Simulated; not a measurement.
# Li on Al(110): change of the work function, part 3 of 5

Wanted: Δφ(θ) for Li/Al(110), starting from the top site.

Plane-wave DFT, PBE, built-in PAW.

So far, work function, upper face (eV): step 2 (the clean slab) 3.99; step 3 (46 atoms, coverage 0.111 ML, cell 3x3) 2.80.

### Step 4. Adsorbate added, k-mesh 4×5×1, coverage 0.25 ML

System of this step: Li/Al(110). The cell holds 21 atoms: 20 Al and 1 Li. Its edges and angles: a = 8.100 Å, b = 5.728 Å, c = 26.249 Å, α = 90.0°, β = 90.0°, γ = 90.0°. Vacuum lies along c.

Another coverage, to see how the dipoles act on each other as their distance changes.

Contents of input.yaml:

```yaml
crystal:
  lattice:
    - [8.1, 0.0, 0.0]
    - [0.0, 5.7275649276, 0.0]
    - [0.0, 0.0, 26.2490817459]
  atoms:
    - { symbol: Al, position: [0.0, 0.0, 0.3428691368] }
    - { symbol: Al, position: [0.25, 0.25, 0.3974192824] }
    - { symbol: Al, position: [0.0, 0.0, 0.4508543951] }
    - { symbol: Al, position: [0.25, 0.25, 0.5070859147] }
    - { symbol: Al, position: [0.0, 0.0, 0.557527379] }
    - { symbol: Al, position: [0.0, 0.5, 0.3428691368] }
    - { symbol: Al, position: [0.25, 0.75, 0.3974192824] }
    - { symbol: Al, position: [0.0, 0.5, 0.4508543951] }
    - { symbol: Al, position: [0.25, 0.75, 0.5070859147] }
    - { symbol: Al, position: [0.0, 0.5, 0.557527379] }
    - { symbol: Al, position: [0.5, 0.0, 0.3428691368] }
    - { symbol: Al, position: [0.75, 0.25, 0.3974192824] }
    - { symbol: Al, position: [0.5, 0.0, 0.4508543951] }
    - { symbol: Al, position: [0.75, 0.25, 0.5070859147] }
    - { symbol: Al, position: [0.5, 0.0, 0.557527379] }
    - { symbol: Al, position: [0.5, 0.5, 0.3428691368] }
    - { symbol: Al, position: [0.75, 0.75, 0.3974192824] }
    - { symbol: Al, position: [0.5, 0.5, 0.4508543951] }
    - { symbol: Al, position: [0.75, 0.75, 0.5070859147] }
    - { symbol: Al, position: [0.5, 0.5, 0.557527379] }
    - { symbol: Li, position: [0.0, 0.0, 0.6571308632] }
kpoints:
  mp_grid: { grid: [4, 5, 1] }
hamiltonian:
  xc: pbe
scf:
  occupations: { method: fermi_dirac, width: 0.1 }
  convergence: { dr2_threshold: 1.0e-08 }
efield:
  axis: 3
  dipole_correction: true
  ramp_position: 0.97
  ramp_width: 0.06
relax:
  f_tol: 0.02
  max_steps: 60
  constraints: [{ sites: [0, 1, 5, 6, 10, 11, 15, 16] }]
output:
  bader: true
  dos: { projected: true, e_range: [-8, 4] }
  write_potential: true
  write_density: true
  volumetric_format: npy
  elf: true
```

Launch:

```sh
dft run input.yaml --threads 4 --pin off --max-ram 6144MiB --backend cpu --events-out ev --progress --plain --runs-dir out
```

Numbers of over 12 decimals in the logs are rounded to 6 here.

The log of the run:

```text
[...]
Crystal: 21 atoms, lattice volume = 1217.781 Å³
Basis set: ecut = 420 eV, 23891 PW (Γ), exchange–correlation on 120×80×360 points (8 copies of the dense FFT grid, shifted against one another)
Bands: 53, of which v1, the nominal top of the filled ones, is band 32 counted from 1 (31 counted from 0)
Symmetry: 4 space group operations
[...]
k-points: 9 of 20
[...]
SCF iter   1: F=—  HF=-10948.833636 eV  |F-HF|=—  |Δ(HF+E_count)|=         —  Δρ=1.81e-3  dr2=1.32e0  ethr=1.77e-3  p=0.570 e·Å  D=8.47e-2 V/Å  ΔV_dip=-2.22 eV  dr2_dipole=6.03e-1  V_vac-E_F(+/−)=1.73/3.96 eV  ⟨swp⟩=20.3  Hψ=4165  notcnv=0
[...]
SCF iter   9: F=-10948.771162 eV  HF=-10948.771162 eV  |F-HF|=1.10e-8  |Δ(HF+E_count)|=   6.67e-8  Δρ=4.38e-7  dr2=9.09e-9  ethr=1.59e-11  p=0.491 e·Å  D=7.30e-2 V/Å  ΔV_dip=-1.92 eV  dr2_dipole=2.11e-10  V_vac-E_F(+/−)=2.05/3.97 eV  ⟨swp⟩=15.9  Hψ=3579  notcnv=0
SCF 1 converged in 9 iterations: F = -10948.771162 eV  dr2 = 9.09e-9
[...]
relax step   1: F+E_penalty+E_count = -10948.77116235 eV  Δ(F+E_penalty+E_count) = +0.000e0 eV  max|allowed force component| = 2.273e-1 eV/Å  Δτ_max = 0.0000 Å  (9 SCF iters, accepted)
[...]
SCF iter   8: F=-10948.811866 eV  HF=-10948.811866 eV  |F-HF|=4.89e-9  |Δ(HF+E_count)|=   5.50e-8  Δρ=2.91e-7  dr2=3.81e-9  ethr=1.21e-11  p=0.483 e·Å  D=7.17e-2 V/Å  ΔV_dip=-1.88 eV  dr2_dipole=6.95e-10  V_vac-E_F(+/−)=2.09/3.97 eV  ⟨swp⟩=16.2  Hψ=3314  notcnv=0
SCF 2 converged in 8 iterations: F = -10948.811866 eV  dr2 = 3.81e-9
relax step   2: F+E_penalty+E_count = -10948.81186624 eV  Δ(F+E_penalty+E_count) = -4.070e-2 eV  max|allowed force component| = 1.065e-1 eV/Å  Δτ_max = 0.1554 Å  (8 SCF iters, accepted)
SCF iter   1: F=—  HF=-10948.819416 eV  |F-HF|=—  |Δ(HF+E_count)|=         —  Δρ=6.70e-4  dr2=1.50e-2  ethr=2.45e-4  p=0.483 e·Å  D=7.17e-2 V/Å  ΔV_dip=-1.88 eV  dr2_dipole=1.42e-3  V_vac-E_F(+/−)=2.09/3.97 eV  ⟨swp⟩=3.8  Hψ=1280  notcnv=0  defer=4
[...]
SCF iter   8: F=-10948.818498 eV  HF=-10948.818498 eV  |F-HF|=9.60e-9  |Δ(HF+E_count)|=   4.67e-8  Δρ=3.39e-7  dr2=4.26e-9  ethr=1.59e-11  p=0.470 e·Å  D=6.98e-2 V/Å  ΔV_dip=-1.83 eV  dr2_dipole=1.76e-10  V_vac-E_F(+/−)=2.14/3.97 eV  ⟨swp⟩=15.3  Hψ=3314  notcnv=0
SCF 3 converged in 8 iterations: F = -10948.818498 eV  dr2 = 4.26e-9
relax step   3: F+E_penalty+E_count = -10948.81849776 eV  Δ(F+E_penalty+E_count) = -6.632e-3 eV  max|allowed force component| = 3.118e-2 eV/Å  Δτ_max = 0.0873 Å  (8 SCF iters, accepted)
SCF iter   1: F=—  HF=-10948.819280 eV  |F-HF|=—  |Δ(HF+E_count)|=         —  Δρ=1.63e-4  dr2=2.31e-3  ethr=9.90e-6  p=0.470 e·Å  D=6.98e-2 V/Å  ΔV_dip=-1.83 eV  dr2_dipole=4.29e-4  V_vac-E_F(+/−)=2.14/3.97 eV  ⟨swp⟩=2.0  Hψ=1086  notcnv=0  defer=3
[...]
SCF iter   7: F=-10948.819181 eV  HF=-10948.819181 eV  |F-HF|=4.45e-9  |Δ(HF+E_count)|=   3.41e-8  Δρ=2.32e-7  dr2=2.08e-9  ethr=1.59e-11  p=0.471 e·Å  D=7.00e-2 V/Å  ΔV_dip=-1.84 eV  dr2_dipole=5.36e-11  V_vac-E_F(+/−)=2.14/3.97 eV  ⟨swp⟩=12.1  Hψ=3111  notcnv=0
SCF 4 converged in 7 iterations: F = -10948.819181 eV  dr2 = 2.08e-9
relax step   4: F+E_penalty+E_count = -10948.81918076 eV  Δ(F+E_penalty+E_count) = -6.830e-4 eV  max|allowed force component| = 8.094e-3 eV/Å  Δτ_max = 0.0156 Å  (7 SCF iters, accepted)
[...]
SCF converged after 7 iterations
Free energy (F): -10948.819181 eV
[...]
Internal energy: -10948.481003 eV  (E = F + TS)
E sigma→0 (E₀):  -10948.650092 eV
Entropy (-TS):   -0.338178 eV (-16.104 meV/atom)
Fermi energy:    0.067224 eV
Dipole field:    D = 0.069975 V/Å  (p = 0.470924 e·Å, saw-weighted, corrected)
Work function:   Φ+ = 2.1357 eV   Φ− = 3.9724 eV
[...]
--- Forces (eV/Å), atoms counted from 1 ---
  atom   1  Al     0.00000000     0.00000000     0.07512680
  atom   2  Al    -0.02323654     0.01508115    -0.18795545
  atom   3  Al     0.00000000     0.00000000    -0.00340079
  atom   4  Al     0.00062908    -0.00068723    -0.00135225
  atom   5  Al     0.00000000     0.00000000    -0.00782213
  atom   6  Al     0.00000000     0.00000000     0.20579352
  atom   7  Al    -0.02323654    -0.01508115    -0.18795545
  atom   8  Al     0.00000000     0.00000000    -0.00305913
  atom   9  Al     0.00062908     0.00068723    -0.00135225
  atom  10  Al     0.00000000     0.00000000     0.00031124
  atom  11  Al     0.00000000     0.00000000     0.24873715
  atom  12  Al     0.02323654     0.01508115    -0.18795545
  atom  13  Al     0.00000000     0.00000000     0.00021306
  atom  14  Al    -0.00062908    -0.00068723    -0.00135225
  atom  15  Al     0.00000000     0.00000000    -0.00008879
  atom  16  Al     0.00000000     0.00000000     0.23381793
  atom  17  Al     0.02323654    -0.01508115    -0.18795545
  atom  18  Al     0.00000000     0.00000000     0.00063092
  atom  19  Al    -0.00062908     0.00068723    -0.00135225
  atom  20  Al     0.00000000     0.00000000    -0.00114141
  atom  21  Li     0.00000000     0.00000000     0.00809446
  max |Σ_I F_I| component: 1.79e-5 eV/Å
--- Band table (eV; the first three rows and the last of 9) ---
  k-point 0: bands = [... 28 lower, -0.9500, -0.8198, -0.7475, -0.1424, 0.1828, 0.4421, 0.4614, 0.7229, ... 17 higher]
  k-point 1: bands = [... 28 lower, -0.7191, -0.6863, -0.6513, -0.0274, 0.0257, 0.0467, 0.2315, 0.5467, ... 17 higher]
  k-point 2: bands = [... 28 lower, -0.2548, -0.1637, -0.0105, 0.2786, 0.4970, 0.5260, 0.6042, 0.6671, ... 17 higher]
  k-point 8: bands = [... 28 lower, -0.8308, -0.0542, 0.0609, 0.2712, 0.3035, 0.3258, 0.5170, 1.0653, ... 17 higher]
--- Relaxed structure (4 steps of the walk, 4 accepted, 0 SCFs on fresh bases) ---
  F+E_penalty+E_count = -10948.81918076 eV   max|allowed force component| = 8.094e-3 eV/Å
  atoms:
    - { symbol: Al, position: [0.0, 0.0, 0.3428691368] }
    - { symbol: Al, position: [0.25, 0.25, 0.397419] }
    - { symbol: Al, position: [0.0, 0.0, 0.449142] }
    - { symbol: Al, position: [0.250109, 0.252836, 0.507405] }
    - { symbol: Al, position: [0.0, 0.0, 0.551985] }
    - { symbol: Al, position: [0.0, 0.5, 0.3428691368] }
    - { symbol: Al, position: [0.25, 0.75, 0.397419] }
    - { symbol: Al, position: [0.0, 0.5, 0.452177] }
    - { symbol: Al, position: [0.250109, 0.747164, 0.507405] }
    - { symbol: Al, position: [0.0, 0.5, 0.563443] }
    - { symbol: Al, position: [0.5, 0.0, 0.3428691368] }
    - { symbol: Al, position: [0.75, 0.25, 0.397419] }
    - { symbol: Al, position: [0.5, 0.0, 0.451502] }
    - { symbol: Al, position: [0.749891, 0.252836, 0.507405] }
    - { symbol: Al, position: [0.5, 0.0, 0.558356] }
    - { symbol: Al, position: [0.5, 0.5, 0.3428691368] }
    - { symbol: Al, position: [0.75, 0.75, 0.397419] }
    - { symbol: Al, position: [0.5, 0.5, 0.451289] }
    - { symbol: Al, position: [0.749891, 0.747164, 0.507405] }
    - { symbol: Al, position: [0.5, 0.5, 0.558639] }
    - { symbol: Li, position: [0.0, 0.0, 0.648482] }
--- Bader charges: 21 sites ---
  site symbol  charge [e]  shift [e]
     0     Al      0.0429     0.0002
     1     Al     -0.0125     0.0000
     2     Al     -0.0344     0.0006
     3     Al      0.0056     0.0002
     4     Al     -0.5516     0.0008
     5     Al      0.0326     0.0000
     6     Al     -0.0124     0.0000
     7     Al     -0.0373     0.0000
     8     Al      0.0056     0.0002
     9     Al     -0.1193     0.0000
    10     Al      0.0488     0.0000
    11     Al     -0.0125     0.0000
    12     Al     -0.0708     0.0002
    13     Al      0.0056     0.0002
    14     Al     -0.0537     0.0001
    15     Al      0.0565     0.0001
    16     Al     -0.0124     0.0000
    17     Al     -0.0700     0.0001
    18     Al      0.0056     0.0002
    19     Al     -0.0241     0.0001
    20     Li      0.8078     0.0003
  estimated error of the sums over rays = 5.1e-4 e
```

Elapsed: 1.9 min, on 4 threads of Intel Xeon 6975P-C (Granite Rapids), shared host; peak memory 2 GiB; 7.2 min of CPU time.

The steps of the relaxation:

```
step  energy less that of the first step (eV)  largest force component (eV/Å)
   1                                   0.0000                          0.2273
   2                                  -0.0407                          0.1065
   3                                  -0.0473                          0.0312
   4                                  -0.0480                          0.0081
```

Forces are held to the 4 operations that the run works with; a distortion that breaks them can't arise in this run.

The atoms that moved most (Å):

```
atom      dx     dy      dz  length
Li21   0.000  0.000  -0.227   0.227
Al10   0.000  0.000   0.155   0.155
 Al5   0.000  0.000  -0.145   0.145
 Al3   0.000  0.000  -0.045   0.045
 Al8   0.000  0.000   0.035   0.035
Al20   0.000  0.000   0.029   0.029
Al15   0.000  0.000   0.022   0.022
Al14  -0.001  0.016   0.008   0.018
```

Final coordinates:

```xyz
21
Lattice="8.1000 0.0000 0.0000 0.0000 5.7276 0.0000 0.0000 0.0000 26.2491" Properties=species:S:1:pos:R:3
Al    0.0000    0.0000    9.0000
Al    2.0250    1.4319   10.4319
Al    0.0000    0.0000   11.7896
Al    2.0259    1.4481   13.3189
Al    0.0000    0.0000   14.4891
Al    0.0000    2.8638    9.0000
Al    2.0250    4.2957   10.4319
Al    0.0000    2.8638   11.8692
Al    2.0259    4.2794   13.3189
Al    0.0000    2.8638   14.7899
Al    4.0500    0.0000    9.0000
Al    6.0750    1.4319   10.4319
Al    4.0500    0.0000   11.8515
Al    6.0741    1.4481   13.3189
Al    4.0500    0.0000   14.6563
Al    4.0500    2.8638    9.0000
Al    6.0750    4.2957   10.4319
Al    4.0500    2.8638   11.8459
Al    6.0741    4.2794   13.3189
Al    4.0500    2.8638   14.6637
Li    0.0000    0.0000   17.0221
```

This step gave:

```yaml
energy_at_zero_smearing: -10948.6501 eV
work_function_upper_face: 2.136 eV
work_function_lower_face: 3.972 eV
dipole_along_the_normal: 0.4709 e·Å
step_between_the_vacuum_levels: -1.837 eV
```

The density of states has structure finer than the step of the table below, so its rows give means over 0.5 eV, whole bins alone (the curve runs from -8 to 1.98 eV). Peaks (eV: height): -2.11: 17.1, 0.27: 16.9, 0.57: 20.2, 0.99: 21.0, 1.08: 18.6, 1.38: 15.9, 1.83: 16.9.

Table of density of states by energy, zero at the Fermi level; means over each step:

```
energy (eV)  density of states (states/eV a cell)
       -7.5                                  4.24
       -7.0                                  3.88
       -6.5                                  4.62
       -6.0                                  5.86
       -5.5                                  7.36
       -5.0                                  5.56
       -4.5                                  5.99
       -4.0                                  7.21
       -3.5                                  7.63
       -3.0                                  6.01
       -2.5                                  10.2
       -2.0                                  9.61
       -1.5                                  6.86
       -1.0                                  10.4
       -0.5                                  6.51
        0.0                                  9.33
        0.5                                  14.8
        1.0                                  12.1
        1.5                                  10.3
```

Projected DOS per atom over height of the atomic layer and energy from the Fermi level. Layers: Al4 Al4 Al4 Al4 Al4 Li from below.

Ten even steps from '0' (0.00 states/eV) to '9' (1.35 states/eV), each cell a mean:
```
423240
423236
433349
543464
312141
211130
433341
322230
222220
433350
222230
322230
222220
122220
221220
122110
232320
121210
121210
111110
111110
112110
```
Columns: height of the atomic layer (Å) from 9 to 17.0 (not evenly spaced); rows upwards: energy from the Fermi level (eV) from -7.96 to 1.95.

ELF in the ca plane at fractional y = 0.000, with atoms of Al and Li within 0.2 Å of it. It is the smooth field of the valence electrons, not physical close to the nuclei.

Values in units of 1e-1, 12 rows by 16 columns, each cell a mean:
```
6.8 2.6 6.0 4.0 2.8 6.5 2.7 6.1 4.3 5.6 0.4 1.4 0.6 0.1 0.0 0.0
5.9 6.1 6.0 5.5 4.7 5.8 6.2 5.8 4.3 0.5 0.8 1.1 0.4 0.1 0.0 0.0
1.7 3.9 5.6 4.0 3.0 5.0 4.8 2.2 1.6 1.3 1.0 0.5 0.2 0.0 0.0 0.0
2.7 4.6 5.7 4.3 3.6 5.2 5.2 3.2 1.5 0.6 0.3 0.1 0.0 0.0 0.0 0.0
6.9 5.9 6.1 5.6 4.8 6.0 6.1 6.4 5.3 1.3 0.2 0.0 0.0 0.0 0.0 0.0
6.5 2.4 5.6 3.7 2.1 6.3 2.8 4.6 7.5 2.4 0.2 0.0 0.0 0.0 0.0 0.0
6.8 2.7 5.8 4.3 2.6 6.3 3.4 5.0 7.2 2.2 0.2 0.0 0.0 0.0 0.0 0.0
6.0 6.3 6.0 5.4 4.9 5.7 6.3 6.0 4.1 0.9 0.2 0.0 0.0 0.0 0.0 0.0
1.8 4.0 5.6 3.9 3.1 5.0 4.7 2.3 1.1 0.7 0.5 0.2 0.1 0.0 0.0 0.0
2.6 4.5 5.7 4.3 3.4 5.1 5.2 3.0 2.4 1.3 1.1 0.7 0.2 0.0 0.0 0.0
6.8 5.7 6.2 5.6 4.7 6.1 5.8 6.5 4.4 0.6 0.6 1.2 0.4 0.1 0.0 0.0
6.4 2.5 5.9 3.5 2.4 6.5 2.3 5.8 4.5 7.9 0.5 1.4 0.6 0.1 0.0 0.0
```
Columns run along c (16.0 Å, from fractional 0.30 to 0.91 of the cell), rows up along a (8.1 Å). Atoms in or near the plane, at fractional coordinates: Al at (0.34, 0.00), Al at (0.45, 0.00), Al at (0.55, 0.00), Al at (0.34, 0.50), Al at (0.45, 0.50), Al at (0.56, 0.50), Li at (0.65, 0.00).

Valence density in the ca plane at fractional y = 0.000, with atoms of Al and Li within 0.2 Å of it. It is the smooth field of the valence electrons, not physical close to the nuclei.

Values in e/Å³, 12 rows by 16 columns, each cell a mean:
```
0.1 0.1 0.2 0.2 0.1 0.2 0.1 0.2 0.3 1.5 0.0 0.0 0.0 0.0 0.0 0.0
0.1 0.2 0.2 0.2 0.2 0.2 0.2 0.1 0.0 0.0 0.0 0.0 0.0 0.0 0.0 0.0
0.0 0.1 0.2 0.2 0.1 0.2 0.1 0.1 0.0 0.0 0.0 0.0 0.0 0.0 0.0 0.0
0.0 0.1 0.2 0.2 0.1 0.2 0.2 0.1 0.0 0.0 0.0 0.0 0.0 0.0 0.0 0.0
0.1 0.2 0.2 0.2 0.2 0.2 0.2 0.1 0.0 0.0 0.0 0.0 0.0 0.0 0.0 0.0
0.1 0.1 0.2 0.2 0.1 0.2 0.1 0.1 0.1 0.0 0.0 0.0 0.0 0.0 0.0 0.0
0.1 0.1 0.2 0.2 0.1 0.2 0.2 0.1 0.1 0.0 0.0 0.0 0.0 0.0 0.0 0.0
0.1 0.2 0.2 0.2 0.2 0.2 0.2 0.1 0.0 0.0 0.0 0.0 0.0 0.0 0.0 0.0
0.0 0.1 0.2 0.2 0.1 0.2 0.1 0.1 0.0 0.0 0.0 0.0 0.0 0.0 0.0 0.0
0.0 0.1 0.2 0.2 0.1 0.2 0.2 0.1 0.0 0.0 0.0 0.0 0.0 0.0 0.0 0.0
0.1 0.2 0.2 0.2 0.2 0.2 0.2 0.1 0.1 0.0 0.0 0.0 0.0 0.0 0.0 0.0
0.1 0.1 0.2 0.2 0.1 0.2 0.1 0.2 0.5 3.0 0.0 0.0 0.0 0.0 0.0 0.0
```
Columns run along c (16.0 Å, from fractional 0.30 to 0.91 of the cell), rows up along a (8.1 Å). Atoms in or near the plane, at fractional coordinates: Al at (0.34, 0.00), Al at (0.45, 0.00), Al at (0.55, 0.00), Al at (0.34, 0.50), Al at (0.45, 0.50), Al at (0.56, 0.50), Li at (0.65, 0.00).

Electrostatic potential energy in the ca plane at fractional y = 0.000, with atoms of Al and Li within 0.2 Å of it. With pseudopotentials it is smooth inside the atoms' cores, unlike the true potential.

Values in eV, 12 rows by 16 columns, each cell a mean:
```
-10 -14  -5 -12 -14  -4 -14 -11  -6 -15  -2   1   2   3   3   3
 -1  -5   0  -3  -4   0  -4  -1   1  -2   0   2   2   3   3   3
  3   2   0   1   2   0   1   3   3   2   2   2   3   3   3   3
  2   1   0   0   1   0   1   2   3   3   3   3   3   3   3   3
 -3 -10  -1  -5  -9   0  -7  -6   2   3   3   3   3   3   3   3
-11 -12  -6 -12 -12  -4 -13 -13   1   3   3   3   3   3   3   3
-10 -14  -5 -12 -14  -3 -13 -13   1   3   3   3   3   3   3   3
 -1  -5   0  -2  -4   0  -3  -2   3   3   3   3   3   3   3   3
  3   2   0   1   2   0   1   3   3   3   3   3   3   3   3   3
  2   1   0   0   1   0   1   3   3   1   1   2   3   3   3   3
 -3 -10  -1  -6  -8  -1  -9  -4   0  -5   0   2   2   3   3   3
-11 -12  -6 -12 -13  -6 -12 -11  -7 -17  -3   1   2   3   3   3
```
Columns run along c (16.0 Å, from fractional 0.30 to 0.91 of the cell; values clipped at the 3rd and 97th percentile), rows up along a (8.1 Å). Atoms in or near the plane, at fractional coordinates: Al at (0.34, 0.00), Al at (0.45, 0.00), Al at (0.55, 0.00), Al at (0.34, 0.50), Al at (0.45, 0.50), Al at (0.56, 0.50), Li at (0.65, 0.00).

The relaxation took 4 steps and lowered the energy by 0.048 eV; the largest force on the free atoms ends at 0.0081 eV/Å.

By hand: a sheet of dipoles makes a step −p/(ε₀A) in the electron's potential. With e/ε₀ = 180.95 V·Å, p = 0.4709 e·Å and A = 46.39 Å², that is −180.95 × (0.4709) / 46.39 = -1.837 eV, and the two vacuum levels of the run differ by -1.837 eV.

The covered face has 2.14 eV, -1.86 eV against the clean one; the bare back face has moved by -0.02 eV, a measure of how thin the slab is.

(Part 3 of 5 ends here.)

[Logs are printed without paths, hosts, clocks, repeated set-up lines and the standing remarks that a program may print on its own settings, such as how far it seeks lower states.]

[Hosts, paths, dates, database ids (printed as entryN), source tags and the programs' standing remarks are cut or masked in the printed files.]

[Maps of the electrostatic potential energy from the program leave out the sawtooth potential of an applied field or a dipole correction, so their vacuum need not be flat; planar profiles and work functions include it.]

[The density of states shown here was stored with 400 of the rows of the run's finer table, so its peaks can read low, often by over a quarter, or be missed, and its means over a window can be off by a tenth or more.]
